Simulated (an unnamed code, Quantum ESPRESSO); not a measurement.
# honeycomb GeSe, layer by layer, part 4 of 7

Wanted: polarisability and band edges of honeycomb GeSe, layer by layer.

Quantum ESPRESSO 7.5; plane-wave DFT, PBE, SG15 norm-conserving pseudopotentials; geometry by the unnamed code with PAW datasets.

So far. Step 6 (Potential by pp.x, 1 layer): The slope in the vacuum is 0.100 eV/Å for an applied 0.10 V/Å, as it should be. Step 7 (Bands along a path, 1 layer: no field): Along this path the valence top lies between K and Γ and the conduction bottom between Γ and M.

### Step 9. Relaxation with the unnamed code, 2 layers

Level of this step: plane-wave DFT, PBE-D3(BJ), unnamed-code PAW (unnamed code).

System of this step: honeycomb GeSe, 2 layers, AA' stacking. The cell holds 4 atoms: 2 Se and 2 Ge. Cell: a = 3.670 Å, b = 3.670 Å, c = 23.200 Å, α = 90.0°, β = 90.0°, γ = 120.0°. It derives from GeSe. Vacuum lies along c.

The input, input.yaml:

```yaml
crystal:
  lattice:
    - [3.67, 0.0, 0.0]
    - [-1.835, 3.1783132319, 0.0]
    - [0.0, 0.0, 23.2]
  atoms:
    - { symbol: Se, position: [0.6666666667, 0.3333333333, 0.3663793103] }
    - { symbol: Ge, position: [0.3333333333, 0.6666666667, 0.4288793103] }
    - { symbol: Se, position: [0.3333333333, 0.6666666667, 0.5711206897] }
    - { symbol: Ge, position: [0.6666666667, 0.3333333333, 0.6336206897] }
kpoints:
  mp_grid: { grid: [12, 12, 1] }
hamiltonian:
  xc: pbe
  dispersion: d3bj
scf:
  occupations: { method: fermi_dirac, width: 0.05 }
  convergence: { dr2_threshold: 1.0e-08 }
efield:
  axis: 3
  dipole_correction: true
  ramp_position: 0.97
  ramp_width: 0.04
relax:
  f_tol: 0.01
  cell: { fix: [c, alpha, beta] }
output:
  write_potential: true
  write_density: true
  volumetric_format: npy
```

Launch:

```bash
dft run input.yaml --threads 4 --pin off --max-ram 16384MiB --backend cpu --events-out ev --progress --plain --runs-dir out
```

Numbers of over 12 decimals in the logs are rounded to 6 here.

Log:

```text
[...]
Crystal: 4 atoms, lattice volume = 270.614 Å³
Basis set: ecut = 420 eV, 5285 PW (Γ), exchange–correlation on 50×50×320 points (8 copies of the dense FFT grid, shifted against one another)
Bands: 36, of which v1, the nominal top of the filled ones, is band 30 counted from 1 (29 counted from 0)
Symmetry: 6 space group operations
[...]
k-points: 19 of 144 (time reversal used)
[...]
SCF iter   1: F=—  HF=-19529.712445 eV  |F-HF|=—  |Δ(HF+E_count)|=         —  Δρ=1.72e-3  dr2=5.05e-2  ethr=1.77e-3  p=0.123 e·Å  D=8.22e-2 V/Å  ΔV_dip=-1.91 eV  dr2_dipole=2.91e-2  V_vac-E_F(+/−)=3.60/5.51 eV  ⟨swp⟩=7.6  Hψ=2911  notcnv=0
[...]
SCF iter   9: F=-19529.705190 eV  HF=-19529.705190 eV  |F-HF|=5.33e-8  |Δ(HF+E_count)|=   1.90e-7  Δρ=1.40e-6  dr2=7.21e-9  ethr=1.67e-11  p=0.067 e·Å  D=4.51e-2 V/Å  ΔV_dip=-1.05 eV  dr2_dipole=3.52e-10  V_vac-E_F(+/−)=3.95/5.00 eV  ⟨swp⟩=6.8  Hψ=4070  notcnv=0
SCF 1 converged in 9 iterations: F = -19529.705190 eV  dr2 = 7.21e-9
[...]
relax step   1: F+E_penalty+E_count = -19529.70518968 eV  Δ(F+E_penalty+E_count) = +0.000e0 eV  max|allowed force component| = 3.736e-1 eV/Å  Δτ_max = 0.0000 Å  P = -0.023 GPa  Ω = 270.614 Å³  fix = [c, alpha, beta]  reactions: c +0.562 GPa  (9 SCF iters, accepted)
Crystal: 4 atoms, lattice volume = 269.458 Å³
Basis set: ecut = 420 eV, 5237 PW (Γ), exchange–correlation on 50×50×320 points (8 copies of the dense FFT grid, shifted against one another)
[...]
SCF iter  10: F=-19529.758883 eV  HF=-19529.758883 eV  |F-HF|=3.51e-9  |Δ(HF+E_count)|=   1.59e-8  Δρ=5.51e-7  dr2=8.22e-10  ethr=1.67e-11  p=0.057 e·Å  D=3.83e-2 V/Å  ΔV_dip=-0.89 eV  dr2_dipole=2.94e-12  V_vac-E_F(+/−)=4.09/4.98 eV  ⟨swp⟩=8.1  Hψ=3935  notcnv=0
SCF 2 converged in 10 iterations: F = -19529.758883 eV  dr2 = 8.22e-10
relax step   2: F+E_penalty+E_count = -19529.75888251 eV  Δ(F+E_penalty+E_count) = -5.369e-2 eV  max|allowed force component| = 2.945e-1 eV/Å  Δτ_max = 0.1949 Å  P = +0.037 GPa  Ω = 269.458 Å³  energy of the carried Pulay correction = +4.857e-5 eV  fix = [c, alpha, beta]  reactions: c +0.443 GPa  (10 SCF iters, accepted)
Crystal: 4 atoms, lattice volume = 268.213 Å³
Basis set: ecut = 420 eV, 5153 PW (Γ), exchange–correlation on 50×50×320 points (8 copies of the dense FFT grid, shifted against one another)
[...]
SCF iter   8: F=-19529.763976 eV  HF=-19529.763976 eV  |F-HF|=1.74e-9  |Δ(HF+E_count)|=   1.89e-8  Δρ=4.62e-7  dr2=6.29e-10  ethr=1.67e-11  p=0.056 e·Å  D=3.81e-2 V/Å  ΔV_dip=-0.88 eV  dr2_dipole=8.28e-13  V_vac-E_F(+/−)=4.10/4.99 eV  ⟨swp⟩=8.0  Hψ=3671  notcnv=0
SCF 3 converged in 8 iterations: F = -19529.763976 eV  dr2 = 6.29e-10
relax step   3: F+E_penalty+E_count = -19529.76397581 eV  Δ(F+E_penalty+E_count) = -5.093e-3 eV  max|allowed force component| = 2.249e-1 eV/Å  Δτ_max = 0.0168 Å  P = +0.025 GPa  Ω = 268.213 Å³  energy of the carried Pulay correction = +1.011e-4 eV  fix = [c, alpha, beta]  reactions: c +0.339 GPa  (8 SCF iters, accepted)
[...]
relax step   4: F+E_penalty+E_count = -19529.77157239 eV  Δ(F+E_penalty+E_count) = -7.597e-3 eV  max|allowed force component| = 4.437e-2 eV/Å  Δτ_max = 0.0674 Å  P = +0.013 GPa  Ω = 264.000 Å³  energy of the carried Pulay correction = +2.806e-4 eV  fix = [c, alpha, beta]  reactions: c -0.006 GPa  (9 SCF iters, accepted)
[...]
relax step   5: F+E_penalty+E_count = -19529.77185450 eV  Δ(F+E_penalty+E_count) = -2.821e-4 eV  max|allowed force component| = 1.976e-3 eV/Å  Δτ_max = 0.0186 Å  P = -0.005 GPa  Ω = 264.535 Å³  energy of the carried Pulay correction = +2.576e-4 eV  fix = [c, alpha, beta]  reactions: c +0.001 GPa  (8 SCF iters, accepted)
[...]
SCF iter   3: F=-19529.771604 eV  HF=-19529.771604 eV  |F-HF|=6.41e-9  |Δ(HF+E_count)|=   2.66e-8  Δρ=1.68e-6  dr2=8.05e-9  ethr=1.67e-11  p=0.054 e·Å  D=3.70e-2 V/Å  ΔV_dip=-0.86 eV  dr2_dipole=2.49e-9  V_vac-E_F(+/−)=4.16/5.02 eV  ⟨swp⟩=8.2  Hψ=4255  notcnv=0
SCF 6 converged in 3 iterations: F = -19529.771604 eV  dr2 = 8.05e-9
relax step   6: F+E_penalty+E_count = -19529.77160379 eV  Δ(F+E_penalty+E_count) = +2.507e-4 eV  max|allowed force component| = 2.056e-3 eV/Å  Δτ_max = 0.0000 Å  P = -0.005 GPa  Ω = 264.535 Å³  fix = [c, alpha, beta]  reactions: c +0.001 GPa  stress off target by 7.73e-3 GPa on what of the cell is left free  SCF on the basis re-selected at this cell (its energy is not comparable with the rows above)  (3 SCF iters)
[...]
SCF converged after 3 iterations
Free energy (F): -19529.771604 eV
[...]
Internal energy: -19529.771604 eV  (E = F + TS)
E sigma→0 (E₀):  -19529.771604 eV
Entropy (-TS):   -0.000000 eV (-0.000 meV/atom)
Fermi energy:    0.144860 eV
Dipole field:    D = 0.037074 V/Å  (p = 0.054199 e·Å, saw-weighted, corrected)
Work function:   Φ+ = 4.1619 eV   Φ− = 5.0220 eV
[...]
--- Forces (eV/Å), atoms counted from 1 ---
  atom   1  Se    -0.00000000    -0.00000000    -0.00127405
  atom   2  Ge    -0.00000000    -0.00000000     0.00029652
  atom   3  Se     0.00000000     0.00000000    -0.00107339
  atom   4  Ge     0.00000000     0.00000000     0.00205802
  max |Σ_I F_I| component: 7.10e-6 eV/Å
--- Stress (GPa, compression-positive) ---
       -0.007733      -0.000000       0.000000
        0.000000      -0.007733       0.000000
        0.000000       0.000000       0.001101
  P = ⅓ Tr σ = -0.0048 GPa (-0.048 kbar)
--- Band table (eV; the first three rows and the last of 19) ---
  k-point 0: bands = [... 26 lower, -1.3046, -0.8615, -0.8615, -0.8475, 1.3255, 2.0297, 3.4202, 3.4202, ... 2 higher]
  k-point 1: bands = [... 26 lower, -1.5579, -1.4430, -1.0004, -0.7332, 1.7757, 2.4048, 3.2325, 3.5416, ... 2 higher]
  k-point 2: bands = [... 26 lower, -1.7766, -1.6837, -1.3348, -0.6816, 1.7561, 2.2831, 3.3024, 3.7746, ... 2 higher]
  k-point 18: bands = [... 26 lower, -3.4761, -2.9593, -2.2448, -1.7635, 1.0935, 1.6886, 3.1657, 3.4687, ... 2 higher]
--- Relaxed structure (5 steps of the walk, 5 accepted, 1 SCFs on fresh bases) ---
[...]
cell:  # Å, volume = 264.5349 Å³
    - [3.628542, 0, 0]
    - [-1.814271, 3.142410, 0]
    - [0, 0, 23.2]
  atoms:
    - { symbol: Se, position: [0.666667, 0.333333, 0.355210] }
    - { symbol: Ge, position: [0.333333, 0.666667, 0.417897] }
    - { symbol: Se, position: [0.333333, 0.666667, 0.582052] }
    - { symbol: Ge, position: [0.666667, 0.333333, 0.644842] }
```

Run time: 23 s. Hardware: 4 threads of Arm Neoverse V1, shared host; peak memory 0.62 GiB.

Step by step:

```
step  energy less that of the first step (eV)  largest force component (eV/Å)  pressure (GPa)  volume (Å³)
   1                                   0.0000                          0.3736           -0.02       270.61
   2                                  -0.0537                          0.2945            0.04       269.46
   3                                  -0.0588                          0.2249            0.02       268.21
   4                                  -0.0664                          0.0444            0.01       264.00
   5                                  -0.0667                          0.0020           -0.01       264.53
  6*                                  -0.0664                          0.0021            0.00       264.53
```

Relaxation steps marked * repeat the geometry before them on a plane-wave basis chosen anew for their cell, so energy and pressure can jump there.

Forces are held to the 6 operations that the run works with; a distortion that breaks them can't arise in this run.

```
cell as run  before  after  change
      a (Å)   3.670  3.629  -1.1 %
      b (Å)   3.670  3.629  -1.1 %
```

The atoms that moved most (Å, along periodic axes as changes of fractional coordinates times the final cell, across vacuum about the mean position):

```
atom     dx     dy      dz  length
 Ge4  0.000  0.000   0.260   0.260
 Se1  0.000  0.000  -0.259   0.259
 Ge2  0.000  0.000  -0.255   0.255
 Se3  0.000  0.000   0.254   0.254
```

The relaxed structure:

```xyz
4
Lattice="3.6285 0.0000 0.0000 -1.8143 3.1424 0.0000 0.0000 0.0000 23.2000" Properties=species:S:1:pos:R:3
Se    1.8143    1.0475    8.2409
Ge    0.0000    2.0949    9.6952
Se    0.0000    2.0949   13.5036
Ge    1.8143    1.0475   14.9603
```

This step gave:

| Quantity | Value |
| --- | --- |
| free energy | -19529.7716 eV |
| Fermi energy | 0.1449 eV |
| gap by band count | 1.564 eV |
| dipole along the normal | 0.05420 e·Å |
| vacuum level at the upper face over a Fermi level inside the gap | 4.162 eV |
| vacuum level at the lower face over a Fermi level inside the gap | 5.022 eV |

### Step 10. Ground state, 2 layers: no field

Level of this step: plane-wave DFT, PBE, SG15 norm-conserving pseudopotentials (Quantum ESPRESSO 7.5).

The input, n2.f0.in:

```
&control
  prefix = 'n2.f0'
  outdir = './out'
  pseudo_dir = './pseudo'
  calculation = 'scf'
  tprnfor = .true.
  tefield = .true.
  dipfield = .true.
/
&system
  ibrav = 0
  nat = 4
  ntyp = 2
  ecutwfc = 60
  ecutrho = 240
  occupations = 'smearing'
  smearing = 'fd'
  degauss = 0.004
  edir = 3
  emaxpos = 0.97
  eopreg = 0.04
  eamp = 0.0
  nbnd = 24
/
&electrons
  conv_thr = 1e-09
  mixing_beta = 0.4
  electron_maxstep = 120
  mixing_mode = 'plain'
/
ATOMIC_SPECIES
  Se  78.9710  Se_ONCV_PBE-1.2.upf
  Ge  72.6300  Ge_ONCV_PBE-1.2.upf
CELL_PARAMETERS angstrom
  3.62854219186662 0.00000000000000 -0.00000000000000
  -1.81427109593331 3.14240971686017 -0.00000000000000
  -0.00000000000000 -0.00000000000000 23.20000000000000
ATOMIC_POSITIONS crystal
  Se  0.666666666667 0.333333333333 0.355209612451
  Ge  0.333333333333 0.666666666667 0.417897198499
  Se  0.333333333333 0.666666666667 0.582051610411
  Ge  0.666666666667 0.333333333333 0.644841578640
K_POINTS automatic
  12 12 1 0 0 0
```

Launch:

```bash
OMP_NUM_THREADS=1 mpirun -n 4 pw.x -nk 4 -in n2.f0.in > n2.f0.out
```

Log:

```text
[banner, memory and clock lines left out]
Program PWSCF v.7.5 starts
[...]
number of electrons       =        40.00
     number of Kohn-Sham states=           24
     kinetic-energy cutoff     =      60.0000  Ry
     charge density cutoff     =     240.0000  Ry
[...]
number of k points=    74  Fermi-Dirac smearing, width (Ry)=  0.0040
[...]
Dense  grid:   111925 G-vectors     FFT dimensions: (  36,  36, 225)
[...]
negative rho (up, down):  2.406E-04 0.000E+00
[...]
Starting wfcs are random
[...]
negative rho (up, down):  2.495E-05 0.000E+00
[...]
estimated scf accuracy    <       0.11851004 Ry
[...]
negative rho (up, down):  1.893E-05 0.000E+00
[...]
estimated scf accuracy    <       0.84845905 Ry
[...]
negative rho (up, down):  7.730E-06 0.000E+00
[...]
estimated scf accuracy    <       0.02217339 Ry
[...]
negative rho (up, down):  1.854E-06 0.000E+00
[...]
estimated scf accuracy    <       0.00777513 Ry
[...]
negative rho (up, down):  3.033E-07 0.000E+00
[...]
estimated scf accuracy    <       0.00323365 Ry
[...]
estimated scf accuracy    <       0.00013830 Ry
[...]
estimated scf accuracy    <       0.00002349 Ry
[...]
estimated scf accuracy    <       0.00000364 Ry
[...]
estimated scf accuracy    <       0.00000023 Ry
[...]
estimated scf accuracy    <       0.00000002 Ry
[...]
Total length         42.0880 bohr
[...]
estimated scf accuracy    <          3.6E-09 Ry
[...]
Computed dipole along edir(3) :
        Dipole                0.1003 Ry au,          0.2550 Debye
        Dipole field          0.0007 Ry au,
        Potential amp.       -0.0594 Ry
        Total length         42.0880 bohr
[...]
the Fermi energy is     0.1448 ev
!    total energy              =    -321.01907571 Ry
     estimated scf accuracy    <          3.8E-10 Ry
     smearing contrib. (-TS)   =      -0.00000001 Ry
     internal energy E=F+TS    =    -321.01907570 Ry
[...]
one-electron contribution =   -1442.40183383 Ry
     hartree contribution      =     726.64616055 Ry
     xc contribution           =     -42.95839179 Ry
     ewald contribution        =     437.69491853 Ry
     electric field correction =       0.00007085 Ry
     convergence has been achieved in  12 iterations
[...]
Total force =     0.003903     Total SCF correction =     0.000049
[...]
```

This step gave:

```
free energy                          : -4367.6870 eV
Fermi energy                         : 0.1448 eV
dipole along the normal              : 0.05309 e·Å
valence top, on the run's zero       : -0.6703 eV
conduction bottom, on the run's zero : 0.8861 eV
gap by band count                    : 1.556 eV
```

### Step 11. Electrostatic potential, 2 layers

The input, n2.f0.pot.in:

```
&inputpp
  prefix = 'n2.f0'
  outdir = './out'
  filplot = 'n2.f0.pot.dat'
  plot_num = 11
/
```

Launch:

```bash
OMP_NUM_THREADS=1 mpirun -n 4 pp.x -in n2.f0.pot.in > n2.f0.pot.out
```

This step gave:

```
slope of the potential above                                          : 1.21e-4 eV/Å
upper vacuum line continued to the top atoms, over the valence top    : 4.983 eV
slope of the potential below                                          : -2.65e-5 eV/Å
lower vacuum line continued to the bottom atoms, over the valence top : 5.826 eV
vacuum level at the upper face over the valence top of the mesh       : 4.984 eV
vacuum level at the lower face over the valence top of the mesh       : 5.826 eV
```

### Step 12. Self-consistent run, 2 layers: field 0.1 V/Å

n2.f1.in, as its differences from the input of step 10:

```diff
@@ -1,3 +1,3 @@
 &control
-  prefix = 'n2.f0'
+  prefix = 'n2.f1'
   outdir = './out'
@@ -21,3 +21,3 @@
   eopreg = 0.04
-  eamp = 0.0
+  eamp = 0.00194469
   nbnd = 24
@@ -29,2 +29,3 @@
   mixing_mode = 'plain'
+  startingpot = 'file'
 /
```

Launch:

```bash
cp -r out/n2.f0.save out/n2.f1.save
OMP_NUM_THREADS=1 mpirun -n 4 pw.x -nk 4 -in n2.f1.in > n2.f1.out
```

Log:

```text
[banner, memory and clock lines left out]
Program PWSCF v.7.5 starts
[...]
number of electrons       =        40.00
     number of Kohn-Sham states=           24
     kinetic-energy cutoff     =      60.0000  Ry
     charge density cutoff     =     240.0000  Ry
[...]
number of k points=    74  Fermi-Dirac smearing, width (Ry)=  0.0040
[...]
Dense  grid:   111925 G-vectors     FFT dimensions: (  36,  36, 225)
     The initial density is read from file :
[...]
Starting wfcs are random
[...]
estimated scf accuracy    <       0.00978790 Ry
[...]
estimated scf accuracy    <       0.05582244 Ry
[...]
estimated scf accuracy    <       0.00001016 Ry
[...]
estimated scf accuracy    <       0.00001892 Ry
[...]
estimated scf accuracy    <       0.00000421 Ry
[...]
estimated scf accuracy    <       0.00000013 Ry
[...]
estimated scf accuracy    <       0.00000009 Ry
[...]
estimated scf accuracy    <          1.4E-09 Ry
[...]
estimated scf accuracy    <          2.6E-09 Ry
[...]
Computed dipole along edir(3) :
        Dipole                0.1978 Ry au,          0.5027 Debye
        Dipole field          0.0014 Ry au,
        E field amplitude [Ha a.u.]:  1.9447E-03
        Potential amp.        0.0465 Ry
        Total length         42.0880 bohr
[...]
the Fermi energy is     0.1728 ev
!    total energy              =    -321.01965552 Ry
     estimated scf accuracy    <          5.3E-11 Ry
     smearing contrib. (-TS)   =      -0.00000001 Ry
     internal energy E=F+TS    =    -321.01965551 Ry
[...]
one-electron contribution =   -1442.36544881 Ry
     hartree contribution      =     726.61132135 Ry
     xc contribution           =     -42.95995271 Ry
     ewald contribution        =     437.69491853 Ry
     electric field correction =      -0.00049386 Ry
     convergence has been achieved in  10 iterations
[...]
Total force =     0.003818     Total SCF correction =     0.000020
[...]
```

This step gave:

| Property | Result |
| --- | --- |
| free energy | -4367.6949 eV |
| Fermi energy | 0.1728 eV |
| dipole along the normal | 0.1047 e·Å |
| valence top, on the run's zero | -0.6719 eV |
| conduction bottom, on the run's zero | 0.9432 eV |
| gap by band count | 1.615 eV |

### Step 13. Potential by pp.x, 2 layers

The input, n2.f1.pot.in:

```
&inputpp
  prefix = 'n2.f1'
  outdir = './out'
  filplot = 'n2.f1.pot.dat'
  plot_num = 11
/
```

Launch:

```bash
OMP_NUM_THREADS=1 mpirun -n 4 pp.x -in n2.f1.pot.in > n2.f1.pot.out
```

This step gave:

- slope of the potential above: 0.1001 eV/Å
- upper vacuum line continued to the top atoms, over the valence top: 4.923 eV
- slope of the potential below: 0.09996 eV/Å
- lower vacuum line continued to the bottom atoms, over the valence top: 5.912 eV

The slope in the vacuum is 0.100 eV/Å for an applied 0.10 V/Å, as it should be.

(Part 4 of 7 ends here.)

[Logs are printed without paths, hosts, clocks, repeated set-up lines and the standing remarks that a program may print on its own settings, such as how far it seeks lower states.]

[Hosts, paths, dates, database ids (printed as entryN), source tags and the programs' standing remarks are cut or masked in the printed files.]

[Maps of the electrostatic potential energy from the unnamed code leave out the sawtooth potential of an applied field or a dipole correction, so their vacuum need not be flat; planar profiles and work functions include it.]
